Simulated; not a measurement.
# Core levels in a random alloy: Zr15Sn (Sn on 6 % of the Zr sites, one arrangement)

Wanted: how composition and neighbours shift and broaden the core lines of Zr15Sn (Sn on 6 % of the Zr sites, one arrangement). Spin–orbit coupling is left out of the bands unless a step names it.

Main program and level: unnamed code; DFT, r2SCAN, plane-wave PAW, default files, scalar-relativistic.

Most raw output is cut from this account.

## Step 1: The structure

The structure is orthorhombic, space group Fmm2 (No. 42). Conventional cell: a = 10.384 Å, b = 12.974 Å, c = 11.236 Å, α = 90.00°, β = 90.00°, γ = 90.00°. Zr has 11 Zr at 3.20 to 3.24 Å and 1 Sn at 3.20 Å nearest. Zr has 1 Sn at 3.20 Å and 11 Zr at 3.20 to 3.24 Å nearest. Nearest to Zr lie 12 Zr at 3.20 to 3.24 Å. Zr has 11 Zr at 3.20 to 3.24 Å and 1 Sn at 3.24 Å nearest. Nearest to Zr lie 11 Zr at 3.20 to 3.24 Å and 1 Sn at 3.24 Å. Nearest to Zr lie 11 Zr at 3.20 to 3.24 Å and 1 Sn at 3.24 Å. It derives from Zr. How the cell was made: random alloy; site: Zr; solute: Sn; fraction 0.0625; sites picked by the rule 'random', which a small cell need not show; lattice typed at the start. Farther neighbours are not listed.

## Step 2: Relaxing the atoms

Atoms near a foreign or missing neighbour move off the ideal sites, so they are relaxed first.

File input.yaml:

```yaml
crystal:
  lattice:
    - [-4.86542617, 2.809055109, 5.1917963466]
    - [-4.86542617, 2.809055109, -5.1917963466]
    - [-3.2436174467, -5.618110218, 5.1917963466]
  atoms:
    - { symbol: Zr, position: [0.875, 0.625, 0.75] }
    - { symbol: Zr, position: [0.375, 0.125, 0.75] }
    - { symbol: Zr, position: [0.25, 0.75, 0.5] }
    - { symbol: Zr, position: [0.75, 0.25, 0.5] }
    - { symbol: Zr, position: [0.625, 0.875, 0.25] }
    - { symbol: Zr, position: [0.125, 0.375, 0.25] }
    - { symbol: Zr, position: [0.5, 0.5, 0.0] }
    - { symbol: Zr, position: [0.0, 0.0, 0.0] }
    - { symbol: Zr, position: [0.3333333333, 0.3333333333, 0.5] }
    - { symbol: Zr, position: [0.8333333333, 0.8333333333, 0.5] }
    - { symbol: Zr, position: [0.7083333333, 0.4583333333, 0.25] }
    - { symbol: Zr, position: [0.2083333333, 0.9583333333, 0.25] }
    - { symbol: Zr, position: [0.0833333333, 0.5833333333, 0.0] }
    - { symbol: Zr, position: [0.5833333333, 0.0833333333, 0.0] }
    - { symbol: Zr, position: [0.9583333333, 0.2083333333, 0.75] }
    - { symbol: Sn, position: [0.4583333333, 0.7083333333, 0.75] }
kpoints:
  mp_grid: { grid: [4, 4, 4] }
scf:
  occupations: { method: fermi_dirac, width: 0.08 }
  n_extra_bands: 16
hamiltonian:
  xc: r2scan
  pseudopotentials: { kind: paw }
output:
  forces: true
relax:
  f_tol: 0.04
  max_steps: 35
  cell: {}
```

Started as:

```console
dft run input.yaml --threads 4 --pin off --max-ram 14336MiB --backend cpu --events-out ev --progress --plain --runs-dir out
```

The job ended after 3.5 min (4 threads of Arm Neoverse V1, shared host; peak memory 2.3 GiB).

The steps of the relaxation:

```csv
step,energy less that of the first step (eV),largest force component (eV/Å),pressure (GPa),volume (Å³)
1,0.0000,0.3458,-1.52,378.44
2,0.0419,0.4817,2.62,362.84
3,-0.1167,0.0434,-0.05,372.36
4,-0.1186,0.0090,0.02,372.11
5*,-0.1154,0.0090,0.02,372.11
```

Relaxation steps marked * repeat the geometry before them on a plane-wave basis chosen anew for their cell, so energy and pressure can jump there. Relaxation step 2 was tried and not accepted.

Forces are held to the 4 operations that the run works with; a distortion that breaks them can't arise in this run.

```csv
"conventional cell, symmetrised",before,after,change
a (Å),10.384,10.323,-0.6 %
b (Å),12.974,12.915,-0.5 %
c (Å),11.236,11.164,-0.6 %
volume (Å³/atom),23.65,23.26,-1.7 %
```

The atoms that moved most (Å, as changes of fractional coordinates times the final cell):

```csv
atom,dx,dy,dz,length
Zr1,0.054,-0.031,-0.041,0.075
Zr2,0.054,-0.031,0.041,0.075
Zr6,-0.050,0.029,0.000,0.058
Zr5,-0.050,0.029,0.000,0.058
Zr9,-0.026,-0.041,0.000,0.048
Zr13,0.022,0.043,0.000,0.048
Zr12,0.005,0.043,0.000,0.043
Zr11,-0.035,-0.025,0.000,0.043
```

Numbers from this step:

- free energy: -68965.4028 eV
- energy at zero smearing: -68965.2538 eV
- smearing term TS: 0.2979 eV
- Fermi energy: 13.96 eV
- symmetry operations: 4
- pressure: 0.01647 GPa

The relaxation ends with a largest force component of 0.0090 eV/Å and a pressure of 0.02 GPa.

## Step 3: Valence states

First the ground state, then the DOS by atom and shell, which the cross sections turn into spectra.

File input.yaml:

```yaml
crystal:
  lattice:
    - [-4.8339860407, 2.7909031419, 5.1616675751]
    - [-4.8339860407, 2.7909031419, -5.1616675751]
    - [-3.22882441, -5.5924879268, 5.1616675751]
  atoms:
    - { symbol: Zr, position: [0.8654068854, 0.6233296753, 0.75] }
    - { symbol: Zr, position: [0.3733296753, 0.1154068854, 0.75] }
    - { symbol: Zr, position: [0.2495789386, 0.7526424539, 0.5034249755] }
    - { symbol: Zr, position: [0.7492174784, 0.253003914, 0.5034249755] }
    - { symbol: Zr, position: [0.6301572743, 0.8801572743, 0.25] }
    - { symbol: Zr, position: [0.1301572743, 0.3801572743, 0.25] }
    - { symbol: Zr, position: [0.5026424539, 0.4995789386, -0.0034249755] }
    - { symbol: Zr, position: [0.003003914, -0.0007825216, -0.0034249755] }
    - { symbol: Zr, position: [0.3297968213, 0.3372457896, 0.5074489683] }
    - { symbol: Zr, position: [0.8326477309, 0.8304552115, 0.4978074806] }
    - { symbol: Zr, position: [0.7068518908, 0.4629356049, 0.2560837141] }
    - { symbol: Zr, position: [0.2129356049, 0.9568518908, 0.2439162859] }
    - { symbol: Zr, position: [0.0872457896, 0.5797968213, -0.0074489683] }
    - { symbol: Zr, position: [0.5804552115, 0.0826477309, 0.0021925194] }
    - { symbol: Zr, position: [0.9559735768, 0.2059735768, 0.75] }
    - { symbol: Sn, position: [0.457266146, 0.707266146, 0.75] }
kpoints:
  mp_grid: { grid: [4, 4, 4] }
scf:
  occupations: { method: fermi_dirac, width: 0.08 }
  n_extra_bands: 19
hamiltonian:
  xc: r2scan
  pseudopotentials: { kind: paw }
output:
  forces: true
  stress: true
  dos:
    projected: true
    de: 0.05
    e_range: [-30, 12]
    method: { smearing: { sigma: 0.1, scheme: gaussian } }
```

The job ended after 62 s (4 threads; peak memory 2.4 GiB; 4.1 min of CPU time).

This step gave:

- pressure: 0.01637 GPa
- zero of energy: Fermi level
- share of occupied states in no projected shell: 0.0076 of the occupied states in the window
- DOS at the Fermi level: 13.55 states/eV/cell

The DOS has structure finer than the step of the table below, so its rows give means over 1 eV, whole bins alone (the curve runs from -30.0 to 1.02 eV). Peaks (eV: height): total -27.6: 138, -21.8: 42.0; Zr 4d -1.9: 17.5, -0.8: 21.6, 0.5: 23.1; Zr 5s -4.9: 3.81, -4.2: 3.71, -3.6: 3.31, -3.0: 4.83; Zr 5p* -0.7: 1.25, 0.7: 1.44; Sn 5p -4.9: 0.441, -4.2: 0.888, -3.7: 1.98, -3.0: 1.18.

* holds the states left over by the projection beside any projected weight of its own. Table of DOS by E, zero at the Fermi level; means over each step; 7 of 8 lines; values in states/eV/cell:

```csv
E (eV),total,Zr 4d,Zr 5s,Zr 5p*,Sn 5p,Sn 5s,Sn 4d
-29,0.00971,7.5e-5,5.0e-5,0,3.0e-5,0,0
-28,70.1,0.684,0.496,0,0.0810,0.0105,0.00632
-27,19.9,0.0653,0.0154,0,0.00221,1.4e-4,6.9e-4
-26,0,0,0,0,0,0,0
-25,0,0,0,0,0,0,0
-24,0,0,0,0,0,0,0
-23,0,0,0,0,0,0,0
-22,9.89,0.0176,0.00612,0.00799,3.2e-6,0,9.85
-21,0.113,2.0e-4,7.0e-5,9.2e-5,0,0,0.112
-20,0,0,0,0,0,0,0
-19,0,0,0,0,0,0,0
-18,0,0,0,0,0,0,0
-17,0,0,0,0,0,0,0
-16,0,0,0,0,0,0,0
-15,0,0,0,0,0,0,0
-14,0,0,0,0,0,0,0
-13,0,0,0,0,0,0,0
-12,0,0,0,0,0,0,0
-11,0,0,0,0,0,0,0
-10,0,0,0,0,0,0,0
-9,0.0163,0.00237,0.00457,2.5e-4,0,0.00911,0
-8,1.98,0.301,0.485,0.0386,8.4e-5,1.16,0
-7,0,0,0,0,0,0,0
-6,0,0,0,0,0,0,0
-5,1.92,0.147,1.51,0.0418,0.171,0.0498,0
-4,5.00,1.21,2.55,0.144,1.06,0.0270,3.3e-4
-3,10.4,6.18,3.19,0.232,0.736,0.0192,0.00241
-2,17.5,14.5,2.13,0.445,0.441,0.0164,0.00469
-1,19.9,17.5,1.15,0.915,0.386,0.0265,0.00401
0,16.8,14.7,0.802,0.961,0.298,0.0330,0.00233
```

Sums over each group's atoms; a table of it gives point samples, which can step over narrow peaks. Table of DOS of the group by E, zero at the Fermi level; 7 of 24 lines; values in states/eV:

```csv
E (eV),Zr3: Zr 4d,Zr11: Zr 4d,Zr1: Zr 4d,Zr10: Zr 4d,Zr5: Zr 4d,Zr9: Zr 4d,Zr15: Zr 4d
-29,0,0,0,0,0,0,0
-28,0.235,0.119,0.119,0.120,0.139,0.119,0.0719
-27,9.3e-5,5.0e-5,6.3e-5,7.0e-5,4.3e-5,4.6e-5,2.1e-5
-26,0,0,0,0,0,0,0
-25,0,0,0,0,0,0,0
-24,0,0,0,0,0,0,0
-23,0,0,0,0,0,0,0
-22,0.00135,8.1e-4,7.9e-4,7.1e-4,2.2e-5,7.9e-4,3.9e-6
-21,0,0,0,0,0,0,0
-20,0,0,0,0,0,0,0
-19,0,0,0,0,0,0,0
-18,0,0,0,0,0,0,0
-17,0,0,0,0,0,0,0
-16,0,0,0,0,0,0,0
-15,0,0,0,0,0,0,0
-14,0,0,0,0,0,0,0
-13,0,0,0,0,0,0,0
-12,0,0,0,0,0,0,0
-11,0,0,0,0,0,0,0
-10,0,0,0,0,0,0,0
-9,0,0,0,0,0,0,0
-8,0.0755,0.0360,0.0395,0.0338,0.00403,0.0362,4.7e-4
-7,0,0,0,0,0,0,0
-6,0,0,0,0,0,0,0
-5,0.0853,0.0404,0.0451,0.0406,0.0141,0.0413,0.00520
-4,0.242,0.149,0.143,0.110,0.0681,0.121,0.0337
-3,1.89,0.920,1.06,0.840,0.753,0.895,0.330
-2,4.12,2.23,1.98,2.21,2.39,2.13,1.08
-1,4.87,2.42,2.42,2.36,2.08,2.32,1.21
0,3.11,1.56,1.83,1.43,1.85,1.56,0.777
```

Simulated valence spectra by photon energy, shown to 13 eV, since a deeper line would dwarf them at some energies; the 100 % can be that line's tail at the edge; this run's widths, added to any smearing of the DOS itself: Gaussian 0.6 eV, Lorentzian 0.2 eV plus 0.03 an eV of depth. Table of intensity by binding energy, zero at the Fermi level; values in % of the maximum within 13 eV:

```csv
binding energy (eV),21.2 eV,40.8 eV,400 eV,1486.7 eV,8047.8 eV
-1.0,2.65,2.82,2.88,3.23,4.12
-0.5,7.91,8.07,8.12,8.47,8.55
0.0,39.2,39.3,39.4,39.6,34.3
0.5,86.9,86.9,86.9,86.9,73.7
1.0,98.8,98.8,98.8,99.0,85.4
1.5,88.6,88.7,89.0,90.0,84.7
2.0,83.2,83.5,84.2,86.4,93.3
2.5,65.4,66.0,67.4,71.7,99.8
3.0,38.7,39.5,41.3,47.1,89.7
3.5,18.2,18.9,20.8,27.4,75.4
4.0,9.55,10.3,12.1,18.2,63.9
4.5,4.30,4.98,6.32,10.7,45.5
5.0,2.50,3.14,4.24,7.75,36.4
5.5,1.30,1.70,2.14,3.71,14.6
6.0,0.795,1.13,1.34,2.28,7.17
6.5,0.612,0.948,1.15,2.03,6.40
7.0,0.542,0.903,1.15,2.16,7.81
7.5,0.691,1.13,1.66,3.36,16.3
8.0,1.58,2.30,3.96,8.49,51.8
8.5,1.52,2.27,3.93,8.46,51.6
9.0,0.545,1.04,1.58,3.37,16.3
9.5,0.287,0.744,1.01,2.16,7.77
10.0,0.213,0.682,0.900,1.94,6.01
10.5,0.174,0.668,0.875,1.92,5.49
11.0,0.149,0.673,0.882,1.96,5.37
11.5,-,0.689,0.908,2.03,5.43
12.0,-,0.713,0.947,2.14,5.60
12.5,-,0.746,0.999,2.27,5.86
```

Maxima picked by a test of local sharpness, so broad peaks and shoulders can be missing; peaks within 0.45 eV of a curve's cut are left out. Valence peaks, by row:

```csv
photon energy (eV),binding energy (eV),height (% of the maximum within 13 eV),main shell,its share (%)
21.2,0.85,100,Zr 4d,99.61
40.8,27.7,321.7,Zr 4p,99.22
40.8,21.75,56.67,Sn 4d,94.17
40.8,0.85,100,Zr 4d,99.13
400,27.7,353.9,Zr 4p,99.11
400,21.75,128.1,Sn 4d,97.17
400,8.25,4.756,Sn 5s,43.57
400,0.85,100,Zr 4d,98.02
1487,27.7,991.5,Zr 4p,99.58
1487,21.75,230.6,Sn 4d,95.67
1487,8.25,10.26,Sn 5s,60.8
1487,0.9,100,Zr 4d,94.39
8048,27.7,3115,Zr 4p,99.76
8048,21.75,251.8,Sn 4d,87.58
8048,8.25,64.05,Sn 5s,81.44
8048,2.55,100,Zr 5s,51.31
8048,0.95,85.51,Zr 4d,63.54
```

Shapes are the site's partial DOS without matrix elements, which overweights lines from ligand s bands. The intensity, Zr L-beta2 by emission energy less the core level's binding energy, zero at the Fermi level; read off at these points:

```csv
emission energy less the core level's binding energy (eV),"intensity, Zr L-beta2 (% of the unpolarised maximum)"
-29.0,1.21
-28.0,1.88
-27.0,1.45
-26.0,0.793
-25.0,0.514
-24.0,0.412
-23.0,0.385
-22.0,0.398
-21.0,0.398
-20.0,0.400
-19.0,0.424
-18.0,0.463
-17.0,0.516
-16.0,0.584
-15.0,0.671
-14.0,0.783
-13.0,0.930
-12.0,1.13
-11.0,1.42
-10.0,1.89
-9.0,2.78
-8.0,3.79
-7.0,4.60
-6.0,6.90
-5.0,12.6
-4.0,26.8
-3.0,57.5
-2.0,91.3
-1.3,99.9
-1.0,98.0
0.0,60.8
1.0,23.3
```

Shapes are the site's partial DOS without matrix elements, which overweights lines from ligand s bands. Emission peaks, by row:

```csv
line,energy (eV),height (%)
Zr L-beta2,-1.3,100
```

Recipe: projected DOS times atomic cross section and asymmetry factor (unpolarised light, 54.7° from the beam), occupied states only, Fermi edge at 300 K, a Lorentzian width of 0.2 eV growing by 0.03 eV per eV of binding energy, and a resolution of 0.6 eV. Curves are cut 10 eV under the photon energy, above any shell that the free atom's threshold puts out of reach, or at the lower edge of the window: 11.2 eV at 21.2 eV, 30 eV at 40.8 eV, 30 eV at 400 eV, 30 eV at 1486.7 eV and 30 eV at 8047.8 eV. A star in tables and legends marks shells that hold the states left over by the projection (0.8 % of the filled ones), a stand-in for orbitals that the files don't project on. Matrix elements of the solid and inelastic losses aren't modelled, nor non-dipole terms, which matter above 3 keV.

Share of each shell in the spectrum's area (%), by photon energy:

```csv
shell,21.2 eV,40.8 eV,400 eV,1486.7 eV,8047.8 eV
Zr 5s,0.1,0.3,0.8,1.0,2.8
Zr 4p,0.0,63.0,58.3,74.3,88.0
Zr 4d,99.0,27.7,23.1,10.1,2.2
Sn 4d,0.0,8.7,17.2,13.8,5.2
```

The largest force component on a free atom is 0.009 eV/Å, so the atoms are at rest for these settings too. At the Fermi level the DOS is 13.55 states/eV a cell, and on the broadened curves Zr 4d holds 88 % of the total there.

## Step 4: Core holes

XPS shifts tell sites apart. Each chosen atom gets a core hole in a self-consistent pass of its own.

File input.yaml:

```yaml
crystal:
  lattice:
    - [-4.8339860407, 2.7909031419, 5.1616675751]
    - [-4.8339860407, 2.7909031419, -5.1616675751]
    - [-3.22882441, -5.5924879268, 5.1616675751]
  atoms:
    - { symbol: Zr, position: [0.8654068854, 0.6233296753, 0.75] }
    - { symbol: Zr, position: [0.3733296753, 0.1154068854, 0.75] }
    - { symbol: Zr, position: [0.2495789386, 0.7526424539, 0.5034249755] }
    - { symbol: Zr_h, position: [0.7492174784, 0.253003914, 0.5034249755] }
    - { symbol: Zr_h, position: [0.6301572743, 0.8801572743, 0.25] }
    - { symbol: Zr, position: [0.1301572743, 0.3801572743, 0.25] }
    - { symbol: Zr, position: [0.5026424539, 0.4995789386, -0.0034249755] }
    - { symbol: Zr, position: [0.003003914, -0.0007825216, -0.0034249755] }
    - { symbol: Zr, position: [0.3297968213, 0.3372457896, 0.5074489683] }
    - { symbol: Zr, position: [0.8326477309, 0.8304552115, 0.4978074806] }
    - { symbol: Zr, position: [0.7068518908, 0.4629356049, 0.2560837141] }
    - { symbol: Zr, position: [0.2129356049, 0.9568518908, 0.2439162859] }
    - { symbol: Zr, position: [0.0872457896, 0.5797968213, -0.0074489683] }
    - { symbol: Zr_h, position: [0.5804552115, 0.0826477309, 0.0021925194] }
    - { symbol: Zr, position: [0.9559735768, 0.2059735768, 0.75] }
    - { symbol: Sn_h, position: [0.457266146, 0.707266146, 0.75] }
kpoints:
  mp_grid: { grid: [4, 4, 4] }
scf:
  occupations: { method: fermi_dirac, width: 0.08 }
  n_extra_bands: 16
hamiltonian:
  xc: r2scan
  pseudopotentials: { kind: paw }
output:
  forces: true
  core_levels:
    shells: { Zr_h: "3d", Sn_h: "3d" }
    counted_from: fermi_level
    add_spin: false
```

Run time: 10 min. Hardware: 4 threads; peak memory 2.9 GiB.

This step gave:

| Quantity | Value |
| --- | --- |
| symmetry operations | 1 |

Levels are total-energy differences with one electron taken from the core. The electron goes to the Fermi level, so the difference is a binding energy from E_F. The hole's nearest image is 7.6 Å away, and the holes carry no spin, so absolute levels are rough.

```csv
atom,region,shell,level (eV),shift (eV),j lines (eV),doubts
Zr4,-,3d,180.16,-0.02,181.59 / 179.21,-
Zr5,-,3d,180.10,-0.08,181.53 / 179.15,-
Zr14,-,3d,180.18,+0.00,181.61 / 179.23,-
Sn16,-,3d,487.83,-,492.87 / 484.47,bands taken in
```

Levels of p, d and f shells are means over their two j lines, weighted by degeneracy; the splitting comes from the atom's own solve. Shifts count from the last listed atom of each element.

The intensity has structure finer than the step of the table below, so its rows give means over 0.25 eV, whole bins alone (the curve runs from 178 to 183 eV). Peaks (eV: height): 179.204: 100, 181.579: 66.8.

The Zr 3d lines of the listed atoms alone (other atoms of the cell aren't counted), as Gaussians 0.3 eV wide, no depth weighting. Table of intensity by Zr 3d level; means over each step:

```csv
Zr 3d level (eV),intensity (%)
178.50,0.00106
178.75,1.02
179.00,38.0
179.25,81.5
179.50,11.6
179.75,0.0737
180.00,0
180.25,0
180.50,0
180.75,0
181.00,0.0267
181.25,5.40
181.50,50.6
181.75,31.0
182.00,1.07
182.25,0.00135
```

## Step 5: Summary of results

```
spread of the Zr level over the listed sites                 : 0.08 eV
strongest listed peak within 13 eV of the zero, at 1486.7 eV : 0.9 eV binding, mostly Zr 4d
strongest listed peak within 13 eV of the zero, at 21.2 eV   : 0.8 eV binding, mostly Zr 4d
Zr 4d centre of the filled part                              : -2.01 eV (3.1 states an atom)
```

What this shows: Over the listed sites the core levels spread as follows: Zr 0.08 eV. At 21.2 eV the valence spectrum has its highest listed peak within 10.8 eV at 0.8 eV (Zr 4d). At 1486.7 eV the valence spectrum has its highest listed peak within 13 eV at 0.9 eV (Zr 4d), and the deeper Zr 4p line at 27.7 eV is higher still (without the spin–orbit splitting that a measurement shows). The shell named is the one with most of the intensity, cross sections included, not always the one with most states there. Semilocal functionals put filled localised shells such as Sn 4d too near the top of the filled states. Spin–orbit coupling is left out, which matters for the heavy atoms here. Shifts mix charge transfer, volume and screening, so their sign doesn't give the direction of charge flow by itself.

[Logs are printed without paths, hosts, clocks, repeated set-up lines and the standing remarks that a program may print on its own settings, such as how far it seeks lower states.]

[Hosts, paths, dates, database ids (printed as entryN), source tags and the programs' standing remarks are cut or masked in the printed files.]

[Maps of the electrostatic potential energy from the program leave out the sawtooth potential of an applied field or a dipole correction, so their vacuum need not be flat; work functions include it.]
